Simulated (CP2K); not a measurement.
# Core excitations of malonaldehyde enol

Wanted: line positions and strengths at the O K edge of malonaldehyde enol.

Program: CP2K 2026.2. Level of theory: linear-response TDDFT with core-valence separation, all-electron GAPW. Results are calculated unless marked as measured.

**1. Starting point**

Bond lengths: O1–C2 1.226 Å, C2–C3 1.474 Å, C3–C4 1.335 Å, C4–O5 1.366 Å, C2–H6 1.102 Å, C3–H7 1.083 Å, C4–H8 1.083 Å, O5–H9 0.975 Å. Angles: O1–C2–C3 120.9°, O1–C2–H6 122.3°, C3–C2–H6 116.8°, C2–C3–C4 121.8°, C2–C3–H7 116.2°, C4–C3–H7 122.1°, C3–C4–O5 123.9°, C3–C4–H8 122.5°, O5–C4–H8 113.6°, C4–O5–H9 108.5°.

**2. Geometry**

The start structure is a rough guess, built from the bonding pattern.

The input, run.inp:

```
&GLOBAL
  PROJECT mol
  RUN_TYPE GEO_OPT
  PRINT_LEVEL LOW
  PREFERRED_DIAG_LIBRARY SCALAPACK
&END GLOBAL
&MOTION
  &GEO_OPT
    OPTIMIZER BFGS
    MAX_ITER 60
    MAX_FORCE 6.0E-4
    MAX_DR 6.0E-3
    RMS_DR 3.0E-3
  &END GEO_OPT
&END MOTION
&FORCE_EVAL
  &DFT
    BASIS_SET_FILE_NAME BASIS_MOLOPT_UZH
    POTENTIAL_FILE_NAME POTENTIAL_UZH
    CHARGE 0
    &MGRID
      CUTOFF 320
      REL_CUTOFF 40
    &END MGRID
    &SCF
      EPS_SCF 1.0E-6
      MAX_SCF 60
    &END SCF
    &XC
      &XC_FUNCTIONAL PBE
      &END XC_FUNCTIONAL
    &END XC
  &END DFT
  &SUBSYS
    &CELL
      ABC 12 12 12
      PERIODIC XYZ
    &END CELL
    &TOPOLOGY
      &CENTER_COORDINATES
      &END CENTER_COORDINATES
    &END TOPOLOGY
    &COORD
      O     2.502800   -0.662800   -0.474900
      C     1.471400   -0.254800    0.047400
      C     0.184700   -0.311200   -0.670100
      C    -0.947700    0.128300   -0.117200
      O    -1.025800    0.661400    1.138400
      H     1.454900    0.168500    1.065000
      H     0.212600   -0.728900   -1.668800
      H    -1.899600    0.092600   -0.633400
      H    -1.953300    0.906900    1.313800
    &END COORD
    &KIND O
      BASIS_SET TZV2P-MOLOPT-PBE-GTH-q6
      POTENTIAL GTH-PBE-q6
    &END KIND
    &KIND C
      BASIS_SET TZV2P-MOLOPT-PBE-GTH-q4
      POTENTIAL GTH-PBE-q4
    &END KIND
    &KIND H
      BASIS_SET TZV2P-MOLOPT-PBE-GTH-q1
      POTENTIAL GTH-PBE-q1
    &END KIND
  &END SUBSYS
&END FORCE_EVAL
```

The run is started by

```sh
$ OMP_NUM_THREADS=2 cp2k.psmp -i run.inp -o run.out
```

Numbers of over 12 decimals in the logs are rounded to 6 here.

The program printed:

```text
 [... set-up and first SCF ...]
    19 DIIS/Diag.  0.13E-05    0.7     0.00000075       -51.4529235846 -2.27E-13
  *** SCF run converged in    19 steps ***
  Electronic density on regular grids:        -27.9999999756        0.0000000244
  Core density on regular grids:               27.9999999985       -0.0000000015
  Total charge density on r-space grids:        0.0000000229
  Total charge density g-space grids:           0.0000000229
  Overlap energy of the core charge distribution:               2.23796e-06
[...]
Total charge density on r-space grids:        0.0000000679
  Total charge density g-space grids:           0.0000000679
  Overlap energy of the core charge distribution:               1.72323e-06
  Self energy of the core charge distribution:               -128.703698
  Core Hamiltonian energy:                                     38.117997
  Hartree energy:                                              52.722568
  Exchange-correlation energy:                                -13.591820
  Total energy:                                               -51.454951
 ENERGY| Total FORCE_EVAL ( QS ) energy [hartree]            -51.454951
```

Wall time 89 s (2 threads of Arm Neoverse V2, shared host); peak memory 0.98 GiB.

The optimisation converged. Bond lengths (Å): O1–C2 1.233, C2–C3 1.456, C3–C4 1.352, C4–O5 1.363, O–H 0.972, C–H 1.089 to 1.113.

**3. O K edge, PBEh(45%), aug-cc-pVDZ**

One atom of each bonding pattern is excited: O1 (bonded to C) and O5 (bonded to C and H).

The input, run.inp:

```
&GLOBAL
  PROJECT mol
  RUN_TYPE ENERGY
  PRINT_LEVEL LOW
  PREFERRED_DIAG_LIBRARY SCALAPACK
&END GLOBAL
&FORCE_EVAL
  &DFT
    BASIS_SET_FILE_NAME EMSL_BASIS_SETS
    POTENTIAL_FILE_NAME POTENTIAL
    AUTO_BASIS RI_XAS MEDIUM
    CHARGE 0
    &MGRID
      CUTOFF 300
      REL_CUTOFF 50
      NGRIDS 5
    &END MGRID
    &QS
      METHOD GAPW
    &END QS
    &POISSON
      PERIODIC NONE
      PSOLVER WAVELET
    &END POISSON
    &SCF
      SCF_GUESS ATOMIC
      EPS_SCF 1.0E-07
      MAX_SCF 60
    &END SCF
    &XC
      &XC_FUNCTIONAL
        &HYB_GGA_XC_PBEH
          _BETA 0.45
        &END HYB_GGA_XC_PBEH
      &END XC_FUNCTIONAL
      &HF
        FRACTION 0.45
        &MEMORY
          MAX_MEMORY 3600
        &END MEMORY
      &END HF
    &END XC
    &XAS_TDP
      &DONOR_STATES
        DEFINE_EXCITED BY_INDEX
        ATOM_LIST 1 5
        STATE_TYPES 1s 1s
        N_SEARCH 5
        LOCALIZE
      &END DONOR_STATES
      TAMM_DANCOFF T
      N_EXCITED 30
      GRID O 150 200
      &KERNEL
        RI_REGION 3
        &XC_FUNCTIONAL
          &HYB_GGA_XC_PBEH
            _BETA 0.45
          &END HYB_GGA_XC_PBEH
        &END XC_FUNCTIONAL
        &EXACT_EXCHANGE
          FRACTION 0.45
        &END EXACT_EXCHANGE
      &END KERNEL
    &END XAS_TDP
    &LOCALIZE
    &END LOCALIZE
  &END DFT
  &SUBSYS
    &CELL
      ABC 13 13 13
      PERIODIC NONE
    &END CELL
    &TOPOLOGY
      &CENTER_COORDINATES
      &END CENTER_COORDINATES
    &END TOPOLOGY
    &COORD
      O     2.532887   -0.661593   -0.471126
      C     1.479396   -0.263656    0.031174
      C     0.194867   -0.308037   -0.653930
      C    -0.964111    0.133057   -0.115080
      O    -1.029440    0.675285    1.133709
      H     1.474461    0.157895    1.061598
      H     0.169950   -0.724001   -1.659637
      H    -1.908594    0.077109   -0.661871
      H    -1.949417    0.913943    1.335163
    &END COORD
    &KIND O
      BASIS_SET aug-cc-pVDZ
      POTENTIAL ALL
    &END KIND
    &KIND C
      BASIS_SET aug-cc-pVDZ
      POTENTIAL ALL
    &END KIND
    &KIND H
      BASIS_SET aug-cc-pVDZ
      POTENTIAL ALL
    &END KIND
  &END SUBSYS
&END FORCE_EVAL
```

The program printed:

```text
[banner, memory and clock lines left out]
 [... set-up lines ...]
 [... banner ...]
 TOTAL NUMBERS AND MAXIMUM NUMBERS
  Total number of            - Atomic kinds:                                   3
                             - Atoms:                                          9
                             - Shell sets:                                    60
                             - Shells:                                        65
                             - Primitive Cartesian functions:                113
                             - Cartesian basis functions:                    161
                             - Spherical basis functions:                    151
  Maximum angular momentum of the orbital basis functions:                     2
 SCF PARAMETERS         Density guess:                                    ATOMIC
                        max_scf:                                              60
                        max_scf_history:                                       0
                        max_diis:                                              4
                        eps_scf:                                        1.00E-07
                        eps_scf_history:                                0.00E+00
                        eps_diis:                                       1.00E-01
                        eps_eigval:                                     1.00E-05
                        level_shift [a.u.]:                             0.000000
                        Mixing method:                           DIRECT_P_MIXING
                        No outer SCF
 Extrapolation method: initial_guess
 Number of electrons:                                                         38
 Number of occupied orbitals:                                                 19
 Number of molecular orbitals:                                                19
 Number of orbital functions:                                                151
 Number of independent orbital functions:                                    151
 SCF WAVEFUNCTION OPTIMIZATION
  Step     Update method      Time    Convergence         Total energy    Change
     1 P_Mix/Diag. 0.40E+00    6.6     0.71097083      -267.9614030121 -2.68E+02
     2 P_Mix/Diag. 0.40E+00    1.7     0.46276610      -267.3701950363  5.91E-01
     3 P_Mix/Diag. 0.40E+00    1.7     0.28824840      -267.1151404470  2.55E-01
     4 P_Mix/Diag. 0.40E+00    1.7     0.17634528      -267.0001871218  1.15E-01
     5 P_Mix/Diag. 0.40E+00    1.7     0.10753992      -266.9454681292  5.47E-02
     6 P_Mix/Diag. 0.40E+00    1.7     0.06560831      -266.9179674857  2.75E-02
     7 DIIS/Diag.  0.29E-02    1.7     0.05588222      -266.9034696344  1.45E-02
     8 DIIS/Diag.  0.93E-03    1.7     0.00138654      -266.8848007847  1.87E-02
     9 DIIS/Diag.  0.17E-02    1.7     0.00277868      -266.8847947208  6.06E-06
    10 DIIS/Diag.  0.10E-02    1.7     0.00086866      -266.8848027959 -8.08E-06
    11 DIIS/Diag.  0.17E-03    1.7     0.00022260      -266.8848044817 -1.69E-06
    12 DIIS/Diag.  0.44E-04    1.7     0.00002616      -266.8848045101 -2.84E-08
    13 DIIS/Diag.  0.25E-04    1.7     0.00001144      -266.8848045108 -7.79E-10
    14 DIIS/Diag.  0.21E-05    1.7     0.00000214      -266.8848045111 -2.28E-10
    15 DIIS/Diag.  0.13E-05    1.7     0.00000082      -266.8848045111 -4.95E-12
    16 DIIS/Diag.  0.38E-06    1.7     0.00000042      -266.8848045111 -1.48E-12
    17 DIIS/Diag.  0.24E-06    1.7     0.00000011      -266.8848045111 -2.27E-13
    18 DIIS/Diag.  0.18E-06    1.7     0.00000007      -266.8848045111 -1.71E-13
  *** SCF run converged in    18 steps ***
  Electronic density on regular grids:        -28.7074830899        9.2925169101
  Core density on regular grids:               38.0000000000       -0.0000000000
  Hard and soft densities (Lebedev):         -185.2913507378     -175.9988332459
  Total Rho_soft + Rho1_hard - Rho1_soft      -38.0000005818
  Total charge density (r-space):              -0.0000005818
  Total Rho_soft + Rho0_soft (g-space):        -0.0000006514
  Overlap energy of the core charge distribution:               6.77849e-06
  Self energy of the core charge distribution:               -238.800376
  Core Hamiltonian energy:                                    -33.165002
  Hartree energy:                                              80.208209
  Exchange-correlation energy:                                 -8.283139
  Hartree-Fock Exchange energy:                               -15.004196
  GAPW| Exc from hard and soft atomic rho1:                   -11.293035
  GAPW| local Eh = 1 center integrals:                        -40.547273
  Total energy:                                              -266.884805
  !===========================================================================!
  !                              XAS TDP                                      !
  !    Starting TDDFPT driven X-rays absorption spectroscopy calculations     !
  !===========================================================================!
  # Create and initialize the XAS_TDP environment
 LOCALIZE| The spread relative to a set of orbitals is computed
 LOCALIZE| Orbitals to be localized: Those with index between          1 and        5
 LOCALIZE| Spread defined by the Berry phase operator
 LOCALIZE| Optimal unitary transformation generated by Jacobi algorithm
  XAS_TDP| Reference calculation: Restricted Closed-Shell Kohn-Sham
  XAS_TDP| Tamm-Dancoff Approximation (TDA): On
  XAS_TDP| Transition Dipole Representation: VELOCITY
  XAS_TDP| EPS_PGF_XAS: 1.0E-05 (= EPS_PGF_ORB)
  XAS_TDP| EPS_FILTER: 1.0E-10
  XAS_TDP| Radial Grid(s) Info: Kind,  na,  nr
                                   O, 150, 200
  XAS_TDP| RI Region's Radius:  3.00 Ang
  XAS_TDP| XC Kernel Functional(s) used for the kernel:
 [... set-up lines ...]
  XAS_TDP| Exact Exchange Kernel: Yes
  EXACT_EXCHANGE| Scale: 0.450
  EXACT_EXCHANGE| Potential : Coulomb
  EXACT_EXCHANGE| EPS_SCREENING: 1.0E-08
  XAS_TDP| Overlap matrix occupation:  1.00
  # Localizing core orbitals for better identification
    Spread Functional     sum_in -w_i ln(|z_in|^2)    sum_in w_i(1-|z_in|^2)
                          sum_in w_i(1-|z_in|^2)/n
    Initial Spread (Berry) :                 0.4027359962        0.4023559595
                                             0.0804711919
    Localization by iterative Jacobi rotation
    Localization  for spin   1 converged in      2 iterations
    Spread Functional     sum_in -w_i ln(|z_in|^2)    sum_in w_i(1-|z_in|^2)
                          sum_in w_i(1-|z_in|^2)/n
    Total Spread (Berry) :                   0.4022185768        0.4018396517
                                             0.0803679303
  # Diagonalize localized MOs wrt the KS matrix in the subspace of each excited
    atom for better donor state identification.
  # Assign the relevant subset of the    5  lowest energy MOs to excited atoms
                    Associated    Associated        Distance to   MO spread (Ang^2)
  Spin  MO index    atom index     atom kind    MO center (Ang)   -w_i ln(|z_ij|^2)
     1         1             5             O          1.207E-04           1.498E-02
     1         2             1             O          1.283E-04           1.498E-02
  # Integrating the xc kernel on the atomic grids ...
      Excited atom, natoms in RI_REGION:
                 1                    5
                 5                    7
  # Computing the RI 3-center Coulomb integrals ...
  # Computing the RI 3-center Exchange integrals for batch    1(/   1) of 2 atoms of kind: O
  # Start of calculations for donor state of type 1s for atom   1 of kind O
    The following localized MO(s) have been associated with the donor state(s)
    based on the overlap with the components of a minimal STO basis:
                                             Spin   MO index     overlap(sum)
                                                1          2          0.99627
    The next best overlap for spin 1 is 0.00000 for MO with index    1
    Mulliken population analysis retricted to the associated MO(s) yields:
                                                  Spin  MO index     charge
                                                     1         2      0.996
    Calculations done:
    First singlet XAS excitation energy (eV):                526.018333
  # Start of calculations for donor state of type 1s for atom   5 of kind O
    The following localized MO(s) have been associated with the donor state(s)
    based on the overlap with the components of a minimal STO basis:
                                             Spin   MO index     overlap(sum)
                                                1          1          0.99636
    The next best overlap for spin 1 is 0.00000 for MO with index    1
    Mulliken population analysis retricted to the associated MO(s) yields:
                                                  Spin  MO index     charge
                                                     1         1      0.997
    Calculations done:
    First singlet XAS excitation energy (eV):                530.477048
  !===========================================================================!
  !     End of TDDFPT driven X-rays absorption spectroscopy calculations      !
  !===========================================================================!
 ENERGY| Total FORCE_EVAL ( QS ) energy [hartree]           -266.884805
```

It took 44 s on 2 threads; peak memory 1.5 GiB; 78 s of CPU time.

151 basis functions. The leading line of an atom is its first one with 35 % of the strongest within 2.5 eV of its lowest line over the strength cut. The first lines with a strength over 0.0015, states within 0.01 eV together:

```
                  atom  energy (eV)  states  strength, one atom
      O1 (bonded to C)       526.02       1              0.0425
                             532.12       1              0.0016
                             533.34       1              0.0024
                             533.62       2              0.0015
                             534.16       1              0.0022
                             534.26       1              0.0023
                             534.36       1              0.0020
O5 (bonded to C and H)       530.48       1              0.0122
                             530.96       1              0.0176
                             533.44       1              0.0070
                             533.80       1              0.0069
                             534.11       1              0.0056
                             534.27       1              0.0218
                             534.96       1              0.0085
```

On this uncorrected scale the thresholds (GW2X ionisation energy less its shift, from the run below) lie at O1 532.7 and O5 534.9 eV; lines above them are discretised continuum.

Broadened with Gaussians of full width 0.5 eV, alike atoms added (oscillator strength per eV; rows of zeros left out):

```
E (eV)    sum     O1     O5
525.50  0.004  0.004  0.000
525.75  0.036  0.036  0.000
526.00  0.079  0.079  0.000
526.25  0.044  0.044  0.000
526.50  0.006  0.006  0.000
530.00  0.002  0.000  0.002
530.25  0.013  0.000  0.013
530.50  0.026  0.000  0.026
530.75  0.031  0.000  0.031
531.00  0.035  0.001  0.033
531.25  0.014  0.001  0.013
531.50  0.002  0.001  0.001
531.75  0.001  0.001  0.000
532.00  0.003  0.003  0.000
532.25  0.003  0.003  0.000
532.50  0.003  0.003  0.000
532.75  0.003  0.003  0.000
533.00  0.005  0.003  0.002
533.25  0.014  0.005  0.009
533.50  0.023  0.006  0.018
533.75  0.026  0.004  0.022
534.00  0.043  0.007  0.036
534.25  0.063  0.012  0.050
534.50  0.039  0.011  0.028
534.75  0.026  0.008  0.018
535.00  0.028  0.005  0.023
535.25  0.021  0.007  0.014
535.50  0.032  0.017  0.015
535.75  0.041  0.030  0.010
536.00  0.023  0.020  0.004
536.25  0.016  0.007  0.009
536.50  0.024  0.010  0.014
536.75  0.025  0.012  0.014
537.00  0.019  0.006  0.013
537.25  0.012  0.003  0.009
537.50  0.014  0.004  0.010
537.75  0.017  0.004  0.014
538.00  0.013  0.007  0.006
538.25  0.009  0.008  0.001
538.50  0.008  0.007  0.001
538.75  0.016  0.014  0.002
```

**4. GW2X correction, O K edge**

Changed: GW2X switched on. The orbitals of the earlier run with this functional and basis are copied in, so most of the SCF is skipped.

run.inp: that of step 3 with these lines changed.

```diff
@@ -25,3 +25,3 @@
     &SCF
-      SCF_GUESS ATOMIC
+      SCF_GUESS RESTART
       EPS_SCF 1.0E-07
@@ -64,2 +64,4 @@
       &END KERNEL
+      &GW2X
+      &END GW2X
     &END XAS_TDP
```

The program printed:

```text
 [... SCF ...]
 Total energy:                                              -266.884805
 [...]
  # Start of calculations for donor state of type 1s for atom   1 of kind O
    The following localized MO(s) have been associated with the donor state(s)
    based on the overlap with the components of a minimal STO basis:
                                             Spin   MO index     overlap(sum)
                                                1          2          0.99627
    The next best overlap for spin 1 is 0.00000 for MO with index    1
    Mulliken population analysis retricted to the associated MO(s) yields:
                                                  Spin  MO index     charge
                                                     1         2      0.996
    - GW2X correction for donor MO with spin  1 and MO index    2:
                             iteration                convergence (eV)
                                     1                       15.753010
                                     2                        5.855888
                                     3                        0.237058
                                     4                        0.000295
      Final GW2X shift for this donor MO (eV):   4.675262
    Calculations done:
    First singlet XAS excitation energy (eV):                530.693601
    Ionization potentials for XPS (GW2X):                    537.333378
  # Start of calculations for donor state of type 1s for atom   5 of kind O
    The following localized MO(s) have been associated with the donor state(s)
    based on the overlap with the components of a minimal STO basis:
                                             Spin   MO index     overlap(sum)
                                                1          1          0.99636
    The next best overlap for spin 1 is 0.00000 for MO with index    1
    Mulliken population analysis retricted to the associated MO(s) yields:
                                                  Spin  MO index     charge
                                                     1         1      0.997
    - GW2X correction for donor MO with spin  1 and MO index    1:
                             iteration                convergence (eV)
                                     1                       16.596638
                                     2                        4.509374
                                     3                        0.112277
                                     4                        0.000058
      Final GW2X shift for this donor MO (eV):   5.290688
    Calculations done:
    First singlet XAS excitation energy (eV):                535.767736
    Ionization potentials for XPS (GW2X):                    540.239446
  !===========================================================================!
  !     End of TDDFPT driven X-rays absorption spectroscopy calculations      !
  !===========================================================================!
 ENERGY| Total FORCE_EVAL ( QS ) energy [hartree]           -265.647093
```

The job ended after 15 s (2 threads; peak memory 1.5 GiB).

The closing ENERGY line (-265.647 Ha) differs from the SCF total energy (-266.885 Ha); it is printed after the GW2X step and isn't used here.

Against PBEh(45%) in aug-cc-pVDZ, the leading lines move by +4.67 eV (O1, to 530.69) and +5.29 eV (O5, to 535.77).

```
atom  GW2X shift (eV)  core ionisation energy (eV)  leading line (eV)  term value (eV)
  O1             4.68                       537.33             530.69             6.64
  O5             5.29                       540.24             535.77             4.47
```

(Continued in part 2 of 2.)

[Banner, clock and machine lines of the logs are left out without a mark of their own.]

[Logs are printed without paths, hosts, clocks, repeated set-up lines and the standing remarks that a program may print on its own settings, such as how far it seeks lower states.]

[Hosts, paths, dates, database ids (printed as entryN), source tags and the programs' standing remarks are cut or masked in the printed files.]
